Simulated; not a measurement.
# K (Im-3m): electron–phonon coupling and resistivity, part 2 of 3

How good a conductor is K (Im-3m) when only phonons scatter, and how much computing does the answer need?

DFT PBE, scalar-relativistic, plane waves, PAW.

So far. Step 2 (Relaxation): The largest force is now zero by symmetry and the largest stress component 0.0056 GPa, small enough for phonons. Step 3 (Lattice stability: q 1×1×1, k 4×4×4): With one atom in the cell, the zone centre holds the three translations alone and tests nothing. The relaxed cell has a = 5.286 Å (conventional setting).

## (4) Coupling and resistivity: q 1×1×1, k 4×4×4, scattering 8×8×8

A first run on coarse meshes.

The input, input.yaml:

```yaml
crystal:
  lattice:
    - [-2.6428919926, 2.6428919926, 2.6428919926]
    - [2.6428919926, -2.6428919926, 2.6428919926]
    - [2.6428919926, 2.6428919926, -2.6428919926]
  atoms:
    - { symbol: K, position: [0.0, 0.0, 0.0] }
kpoints:
  mp_grid: { grid: [4, 4, 4] }
hamiltonian:
  xc: pbe
scf:
  occupations: { method: methfessel_paxton, width: 0.2 }
output:
  eigenvalues: true
phonons:
  method: dfpt
  qmesh: [1, 1, 1]
  temperatures: { t_max: 1000, t_step: 50 }
  qpath:
    path:
      - [[0.0, 0.0, 0.0], [0.5, -0.5, 0.5], [0.0, 0.0, 0.5], [0.0, 0.0, 0.0], [0.25, 0.25, 0.25], [0.5, -0.5, 0.5]]
      - [[0.25, 0.25, 0.25], [0.0, 0.0, 0.5]]
    npoints: 10
  electrical_resistivity:
    mesh: [8, 8, 8]
    temperatures: [20.0, 50.0, 80.0, 100.0, 150.0, 200.0, 273.0, 300.0, 400.0, 500.0, 600.0, 800.0]
  superconductivity: { mesh: [8, 8, 8], eliashberg_equations: false }
  electron_occupations: "off"
```

The run is started by

```
$ dft run input.yaml --threads 4 --pin off --max-ram 10240MiB --backend cpu --events-out ev --progress --plain --runs-dir out
```

Numbers of over 12 decimals in the logs are rounded to 6 here.

Log:

```text
[the first part of the log is left out]
  E_kinetic    = 252.324190
  E_local      = -755.375176  (includes V_loc(G=0)·N_el)
  E_nonlocal   = 12.904232
  E_hartree    = 269.578611
  E_xc         = -133.775931
  E_vxc        = -163.063017  (∫ρ·V_xc dr)
  E_paw        = -781.841083  (= ΣΔE_a)
  E_vpaw       = -28.886246  (= ΣTr[D̂ρ^β])
  E_aug_tail   = -0.000003  (compensation charges beyond the density's cutoff)
  E_ewald      = -401.520134
  E_smearing   = -0.020784  (= −TS)
  E_closure    = 0.000000  (closes the sum)
  Σ components = -1537.726079   (vs F -1537.726079, Δ=0.00e0)
--- Band table (eV; the first three rows and the last of 13) ---
  k-point 0: bands = ["-30.3850", "-13.8359", "-13.8359", "-13.8359", "-0.4064", "6.0246", "6.0246", "6.0246", "6.9191"]
  k-point 1: bands = ["-30.3830", "-13.8695", "-13.8472", "-13.8358", "0.3457", "4.6750", "5.3592", "6.6205", "6.7421"]
  k-point 2: bands = ["-30.3810", "-13.9024", "-13.8584", "-13.8358", "2.1903", "2.4281", "4.9062", "6.5877", "7.4289"]
  k-point 12: bands = ["-30.3778", "-13.8841", "-13.8841", "-13.8841", "3.4185", "3.4185", "5.2063", "5.2063", "5.2063"]
--- Phonons (Γ-DFPT): 1 representative perturbation + reference, on 13 of 64 k-points (Σ response iterations 4) ---
  k mesh reduced under 8 symmetry operations, with k and −k counted as one. Each operation leaves every solved perturbation unchanged. A smaller set is not used because it would not reduce the number of displacements times k-points to solve
  ASR residual: 1.098e-4 → 0.000e0 eV/Å²; symmetrization residual: 2.947e-20 eV/Å²
  ASR residual per site (eV/Å²): 1.10e-4
  Γ frequencies (cm⁻¹): 0.00 0.00 0.00
--- Phonons (arbitrary-q DFPT): 1 irreducible q on the 1×1×1 mesh ---
  q = [0.0000, 0.0000, 0.0000] (star 1, of the zone-centre solve; hermiticity 2.68e-16, symmetrization 8.64e-16): 0.00 0.00 0.00
  sum rule: each row above includes the acoustic sum rule's correction from the zone centre's row sums; it moved no ω² by more than (0.87 cm⁻¹)²
  mesh force constants: q→R imaginary residual 0.00e0; ASR residual 1.098e-4 → 0.000e0 eV/Å²; symmetrization residual 2.711e-20 eV/Å²
  interpolated dispersion: 62 rows × 3 modes
  density of states and harmonic sums: on the 17×17×17 q-mesh, interpolated from the force constants of a 1×1×1 supercell (no non-analytic term)
  largest difference from the sums on the solved wave vectors: F 0.00e0 eV, S 0.00e0 and C_V 0.00e0 eV/K
  zero-point energy: -0.000000 eV/cell   skipped modes (ω ≤ 0): 495, of them read as no rigid motion or as one in doubt: 492 (2.999e0 modes/cell left out, lowest 0.00 cm⁻¹)   left out of the sums: 1.00e0 of the cell's modes: C_V's classical limit lies that fraction below 3 k_B per atom; for a crystal, a wire or a layer, F and S can be off by more, and a phonons.interpolated_qmesh denser along its periods is the remedy for the sampling
Error: electrical resistivity: the lowest mode at the wavevector [0.0000, 0.0000, 0.1250] has zero frequency, as a layer's or a chain's that nothing holds: the electrons' scattering needs a crystal or sheet that is bound throughout
The harmonic force constants that this run solved are whole in <dir>
```

Run time: 0.68 s. Hardware: 4 threads of Arm Neoverse V2, shared host; peak memory 0.3 GiB.

The run ended with an error.

The program's message: “electrical resistivity: the lowest mode at the wavevector [0.0000, 0.0000, 0.1250] has zero frequency, as a layer's or a chain's that nothing holds: the electrons' scattering needs a crystal or sheet …”

On so coarse a q mesh the interpolation leaves a mode at zero frequency, and the run stops; a finer q mesh removes it.

## (5) Resistivity: q 2×2×2, k 6×6×6, scattering 8×8×8

The next rung changes the q mesh, which sets the reach of the force constants and couplings; the k mesh of the density and its response.

input.yaml, the sections that differ from step 4:

```yaml
kpoints:
  mp_grid: { grid: [6, 6, 6] }
phonons:
  method: dfpt
  qmesh: [2, 2, 2]
  temperatures: { t_max: 1000, t_step: 50 }
  qpath:
    path:
      - [[0.0, 0.0, 0.0], [0.5, -0.5, 0.5], [0.0, 0.0, 0.5], [0.0, 0.0, 0.0], [0.25, 0.25, 0.25], [0.5, -0.5, 0.5]]
      - [[0.25, 0.25, 0.25], [0.0, 0.0, 0.5]]
    npoints: 10
  electrical_resistivity:
    mesh: [8, 8, 8]
    temperatures: [20.0, 50.0, 80.0, 100.0, 150.0, 200.0, 273.0, 300.0, 400.0, 500.0, 600.0, 800.0]
  superconductivity: { mesh: [8, 8, 8] }
# crystal, hamiltonian, scf, output: as in step 4
```

Log:

```text
[...]
Crystal: 1 atoms, lattice volume = 73.841 Å³
Basis set: ecut = 420 eV, 1481 PW (Γ), exchange–correlation on 64×64×64 points (8 copies of the dense FFT grid, shifted against one another)
Bands: 9, of which v1, the nominal top of the filled ones, is band 5 counted from 1 (4 counted from 0)
Symmetry: 48 space group operations
k-points: 16 of 216
[...]
SCF iter   1: F=—  HF=-1537.769289 eV  |F-HF|=—  |Δ(HF+E_count)|=         —  Δρ=3.20e-4  dr2=4.12e-5  ethr=1.77e-3  ⟨swp⟩=5.0  Hψ=999  notcnv=0
[...]
SCF iter   8: F=-1537.769203 eV  HF=-1537.769203 eV  |F-HF|=1.82e-12  |Δ(HF+E_count)|=  2.71e-11  S|Δr|=    0.00e0  Δρ=6.07e-8  dr2=2.40e-12  ethr=1.00e-12  ⟨swp⟩=5.2  Hψ=515  notcnv=0
SCF 1 converged in 8 iterations: F = -1537.769203 eV  dr2 = 2.40e-12
[...]
NSCF: frozen V_eff on 16 k-points
[...]
DFPT response loops at q = (0, 0, 0) (fractional): preconditioner auto → Kerker (q_TF=auto, 1.921 Å⁻¹) (partly filled bands, converged f_vac=0.000); β = 1.00, the filter's whole step (`scf.mixing.beta` (0.50) is not read by the response loops under this deck's `scf.mixing.preconditioner`; to damp them name `kerker` or `kerker_dos`, under which they read `scf.mixing.beta`, and type it under 1.00, their step now; both keys bind the ground state too); Broyden in place of MSR1
[...]
SCF iter   1: F=—  HF=-1537.769289 eV  |F-HF|=—  |Δ(HF+E_count)|=         —  Δρ=3.20e-4  dr2=4.12e-5  ethr=1.77e-3  ⟨swp⟩=5.0  Hψ=999  notcnv=0
[...]
SCF iter   8: F=-1537.769203 eV  HF=-1537.769203 eV  |F-HF|=1.82e-12  |Δ(HF+E_count)|=  2.71e-11  S|Δr|=    0.00e0  Δρ=6.02e-8  dr2=2.40e-12  ethr=1.00e-12  ⟨swp⟩=2.0  Hψ=280  notcnv=0
SCF 2 converged in 8 iterations: F = -1537.769203 eV  dr2 = 2.40e-12
[...]
SCF converged after 8 iterations
[...]
Free energy (F): -1537.769203 eV
[...]
Internal energy: -1537.758670 eV  (E = F + TS)
E sigma→0 (E₀):  -1537.766570 eV
Entropy (-TS):   -0.010533 eV (-10.533 meV/atom)
Fermi energy:    1.761580 eV
[...]
--- Band table (eV; the first three rows and the last of 16) ---
[...]
--- Phonons (Γ-DFPT): 1 representative perturbation + reference (Σ response iterations 4) ---
  ASR residual: 8.737e-5 → 0.000e0 eV/Å²; symmetrization residual: 3.695e-13 eV/Å²
  ASR residual per site (eV/Å²): 8.74e-5
  Γ frequencies (cm⁻¹): 0.00 0.00 0.00
--- Phonons (arbitrary-q DFPT): 3 irreducible q on the 2×2×2 mesh ---
[...]
q = [0.0000, 0.0000, -0.5000] (star 6, 2 solved perturbations in 114 linear systems a pass and spin channel, the states on 68 of 216 k-point pairs; hermiticity 4.01e-10, symmetrization 2.70e-10): 15.16 49.43 74.46
  q = [-0.5000, -0.5000, -0.5000] (star 1, 1 solved perturbation on 30 of 216 k-point pairs; hermiticity 7.00e-10, symmetrization 3.49e-10): 71.52 71.52 71.52
[...]
interpolated dispersion: 62 rows × 3 modes
[...]
zero-point energy: 0.009095 eV/cell   skipped modes (ω ≤ 0): 3   left out of the sums: 1.71e-4 of the cell's modes: C_V's classical limit lies that fraction below 3 k_B per atom; for a crystal, a wire or a layer, F and S can be off by more, and a phonons.interpolated_qmesh denser along its periods is the remedy for the sampling
--- Electrical resistivity: potentials and phonons of a 2×2×2 supercell ---
  scattering by harmonic phonons alone, with no dipole-dipole term; scattering by other electrons, impurities, surfaces and spin disorder is left out, and so is spin–orbit coupling
  the resistivity is that of a variational response, whose dependence on the energy is improved iteratively
  at the Fermi level of each mesh (of a tensor a third of its trace):
           mesh   spin    states/(eV spin)  plasma energy (eV)         λ      λ_tr    ħω_log (meV)
          8×8×8                     0.3983              4.1237    0.1468    0.1000           5.878
          4×4×4                     0.4130              3.9218    0.1544    0.1282           5.868
  resistivity on the deck's mesh, µΩ·cm:
     T (K)       trace/3  mesh converged            xx            yy            zz    lowest order   relaxation time
     20.00     1.6938e-1              no     1.6938e-1     1.6938e-1     1.6938e-1       1.9564e-1         2.2371e-1
     50.00     9.4111e-1              no     9.4111e-1     9.4111e-1     9.4111e-1       9.8265e-1          1.3765e0
     80.00      1.7040e0              no      1.7040e0      1.7040e0      1.7040e0        1.7565e0          2.5164e0
    100.00      2.1925e0              no      2.1925e0      2.1925e0      2.1925e0        2.2554e0          3.2426e0
    150.00      3.3840e0              no      3.3840e0      3.3840e0      3.3840e0        3.4764e0          5.0107e0
    200.00      4.5577e0              no      4.5577e0      4.5577e0      4.5578e0        4.6815e0          6.7512e0
    273.00      6.2606e0              no      6.2606e0      6.2606e0      6.2606e0        6.4315e0          9.2762e0
    300.00      6.8890e0              no      6.8890e0      6.8890e0      6.8890e0        7.0778e0          1.0208e1
    400.00      9.2150e0              no      9.2150e0      9.2150e0      9.2151e0        9.4720e0          1.3659e1
    500.00      1.1542e1              no      1.1542e1      1.1542e1      1.1542e1        1.1871e1          1.7115e1
    600.00      1.3873e1              no      1.3873e1      1.3873e1      1.3873e1        1.4280e1          2.0580e1
    800.00      1.8564e1              no      1.8564e1      1.8564e1      1.8564e1        1.9149e1          2.7560e1
  mean free path at 20 K (of a tensor a third of its trace): 1441 nm by what each carries, 1331 by the Fermi surface alone
  Hall coefficient in a weak field at 20 K (a third of the trace): -4.502e-10 m³/C (as a tensor it moves by 26.4 % between the two finest meshes); by each state's relaxation time: -4.871e-10 m³/C; by a constant relaxation time: -4.443e-10 m³/C
[...]
the resistivity times a path that all electrons share, by the Fermi surface of the deck's mesh alone (a third of the trace): 2.254e-15 Ω·m²
  not converged in the mesh (λ; λ_tr; the resistivity at 20 K by 44.26 %; the resistivity at 50 K by 42.98 %; the resistivity at 80 K by 42.78 %; the resistivity at 100 K by 40.40 %; the resistivity at 150 K by 42.28 %; the resistivity at 200 K by 41.73 %; the resistivity at 273 K by 41.06 %; the resistivity at 300 K by 40.87 %; the resistivity at 400 K by 41.01 %; the resistivity at 500 K by 41.76 %; the resistivity [...]
  vibrations of 8 cells: unjudged by the run; compare a larger repeat
  the changes of the potential over all sites missed a rigid shift's by 0.00 % (the site terms' by 0.10 %)
  between the force constants' wavevectors the phonons are obtained by Fourier interpolation alone: along a vector of fewer than three repeats the shortest translation of the supercell is 9.155 Å, and under 11.444 Å the phonon self-energy is left out by default: enlarge phonons.supercell (under dfpt, phonons.qmesh)
--- Superconductivity: potentials and phonons of a 2×2×2 supercell ---
           mesh         λ    ħω_log (meV)  μ* declared at (meV)
          8×8×8    0.1468           5.878                6.769
          4×4×4    0.1544           5.868                6.886
  λ by the species' shares of the modes' patterns: K 0.1468
  with the Fermi level up to 9.2 meV (the hardest mode) off, states and modes as they are: density of states 0.3971 to 0.3995 /eV of one spin and cell, λ 0.1464 to 0.1471
  transition temperature on the deck's mesh (K), isotropic and anisotropic, restricted to the Fermi surface (FSR) and over the full bandwidth (FBW), and the last with the density of states resolved in a narrower window:
        μ*   McMillan   Allen–Dynes      iso. FSR      iso. FBW    aniso. FSR    aniso. FBW  narrow window
      0.08      0.000         0.000    none_found    none_found    none_found    none_found     none_found
      0.10      0.000         0.000    none_found    none_found    none_found    none_found     none_found
      0.12      0.000         0.000    none_found    none_found    none_found    none_found     none_found
      0.13      0.000         0.000    none_found    none_found    none_found    none_found     none_found
      0.14          -             -    none_found    none_found    none_found    none_found     none_found
      0.16          -             -    none_found    none_found    none_found    none_found     none_found
      0.20          -             -    none_found    none_found    none_found    none_found     none_found
  none_found: no transition down to 0.1 K
  isotope coefficients −∂ln Tc/∂ln M under μ* = 0.13, the force constants as they are, of the isotropic transitions restricted to the Fermi surface and over the full bandwidth: K - and -
  not converged in the mesh (λ): between neighbouring meshes, the two finest first, λ moves by 5.19 % and the anisotropic transition temperature over the full bandwidth at μ* = 0.13 by nothing (neither mesh has one); converged means that the two finest part by at most 2.00 % and 5.00 %
  vibrations of 8 cells: unjudged by the run; compare a larger repeat
[...]
```

Run time: 7.3 s. Hardware: 4 threads; peak memory 0.44 GiB.

This step gave:

| Property | Result |
| --- | --- |
| zero point energy | 0.009095 eV/cell |
| share of imaginary modes in the plain interpolation between solved wavevectors | 0 |
| highest frequency, solved or plainly interpolated | 74.5 cm⁻¹ |
| Debye temperature (second moment) | 96 K |
| resistivity at 300 K | 6.889 μΩ cm |
| coupling constant λ | 0.1468 |
| density of states at the Fermi level | 0.3983 states/eV a spin and cell |
| log mean phonon energy ħω_log | 5.878 meV |
| transport coupling constant λ_tr | 0.1, 0.1, 0.1 (xx, yy, zz) |
| Drude plasma energy | 4.124, 4.124, 4.124 eV (xx, yy, zz) |
| resistivity times mean free path | 22.54, 22.54, 22.54 × 10⁻¹⁶ Ω m² (xx, yy, zz) |
| second-moment phonon energy ħω₂ | 6.769 meV |
| coupling λ by branch | 0.0343, 0.0162, 0.0962 (branches by rank of frequency) |

Some points of the scattering mesh along the symmetry lines, up to three branches each (those of largest λ), at most 39 rows; the frequencies are those of the scattering step, which can differ from the solved and plainly interpolated ones; single rows converge slowly. Mode couplings:

| q1 | q2 | q3 | branch | ħω (meV) | λ_q | half width (meV) |
| --- | --- | --- | --- | --- | --- | --- |
| 0.125 | -0.125 | 0.125 | 1 | 3.33 | 0.0068 | 9.42e-5 |
| 0.125 | -0.125 | 0.125 | 2 | 3.33 | 0.0068 | 9.42e-5 |
| 0.125 | -0.125 | 0.125 | 3 | 3.81 | 0.337 | 0.00612 |
| 0.25 | -0.25 | 0.25 | 1 | 6.2 | 0.00887 | 4.27e-4 |
| 0.25 | -0.25 | 0.25 | 2 | 6.2 | 0.00887 | 4.27e-4 |
| 0.25 | -0.25 | 0.25 | 3 | 6.73 | 0.132 | 0.00748 |
| 0.375 | -0.375 | 0.375 | 1 | 8.17 | 0.012 | 0.001 |
| 0.375 | -0.375 | 0.375 | 2 | 8.17 | 0.012 | 0.001 |
| 0.375 | -0.375 | 0.375 | 3 | 8.37 | 0.0489 | 0.00429 |
| 0.5 | -0.5 | 0.5 | 1 | 8.87 | 0.0169 | 0.00166 |
| 0.5 | -0.5 | 0.5 | 2 | 8.87 | 0.0169 | 0.00166 |
| 0.5 | -0.5 | 0.5 | 3 | 8.87 | 0.0169 | 0.00166 |
| 0.375 | -0.375 | 0.5 | 1 | 8.22 | 0.02 | 0.00169 |
| 0.375 | -0.375 | 0.5 | 2 | 8.52 | 0.0136 | 0.00124 |
| 0.375 | -0.375 | 0.5 | 3 | 8.92 | 0.0247 | 0.00246 |
| 0.25 | -0.25 | 0.5 | 1 | 6.41 | 0.0264 | 0.00136 |
| 0.25 | -0.25 | 0.5 | 2 | 7.62 | 0.00998 | 7.26e-4 |
| 0.25 | -0.25 | 0.5 | 3 | 9.05 | 0.0508 | 0.00521 |
| 0.125 | -0.125 | 0.5 | 1 | 3.81 | 0.0326 | 5.93e-4 |
| 0.125 | -0.125 | 0.5 | 2 | 6.6 | 0.00653 | 3.56e-4 |
| 0.125 | -0.125 | 0.5 | 3 | 9.18 | 0.0776 | 0.00819 |
| 0 | 0 | 0.5 | 1 | 1.88 | 0.0487 | 2.16e-4 |
| 0 | 0 | 0.5 | 2 | 6.13 | 0.00446 | 2.10e-4 |
| 0 | 0 | 0.5 | 3 | 9.23 | 0.0832 | 0.00887 |
| 0 | 0 | 0.375 | 1 | 1.74 | 0.0466 | 1.76e-4 |
| 0 | 0 | 0.375 | 2 | 5.66 | 0.00447 | 1.79e-4 |
| 0 | 0 | 0.375 | 3 | 8.53 | 0.0992 | 0.00903 |
| 0 | 0 | 0.25 | 1 | 1.33 | 0.0426 | 9.41e-5 |
| 0 | 0 | 0.25 | 2 | 4.33 | 0.00468 | 1.10e-4 |
| 0 | 0 | 0.25 | 3 | 6.53 | 0.166 | 0.00885 |
| 0 | 0 | 0.125 | 1 | 0.72 | 0.0369 | 2.39e-5 |
| 0 | 0 | 0.125 | 2 | 2.35 | 0.00486 | 3.35e-5 |
| 0 | 0 | 0.125 | 3 | 3.53 | 0.331 | 0.00518 |
| 0.125 | 0.125 | 0.125 | 1 | 3.61 | 0.0241 | 3.95e-4 |
| 0.125 | 0.125 | 0.125 | 2 | 3.61 | 0.0241 | 3.95e-4 |
| 0.125 | 0.125 | 0.125 | 3 | 7.51 | 0.122 | 0.00864 |
| 0.25 | 0.25 | 0.25 | 1 | 6.6 | 0.0494 | 0.00269 |
| 0.25 | 0.25 | 0.25 | 2 | 6.6 | 0.0494 | 0.00269 |
| 0.25 | 0.25 | 0.25 | 3 | 6.6 | 0.0494 | 0.00269 |

By its own test the run is not converged in the mesh. λ = 0.147 and 6.89 μΩ cm at 300 K. The run's own test puts 41 % between its two finest meshes on the component of the resistivity at 300 K that moves most, so it is not converged.

(Continued in part 3 of 3.)

[Logs are printed without paths, hosts, clocks, repeated set-up lines and the standing remarks that a program may print on its own settings, such as how far it seeks lower states.]

[Hosts, paths, dates, database ids (printed as entryN), source tags and the programs' standing remarks are cut or masked in the printed files.]
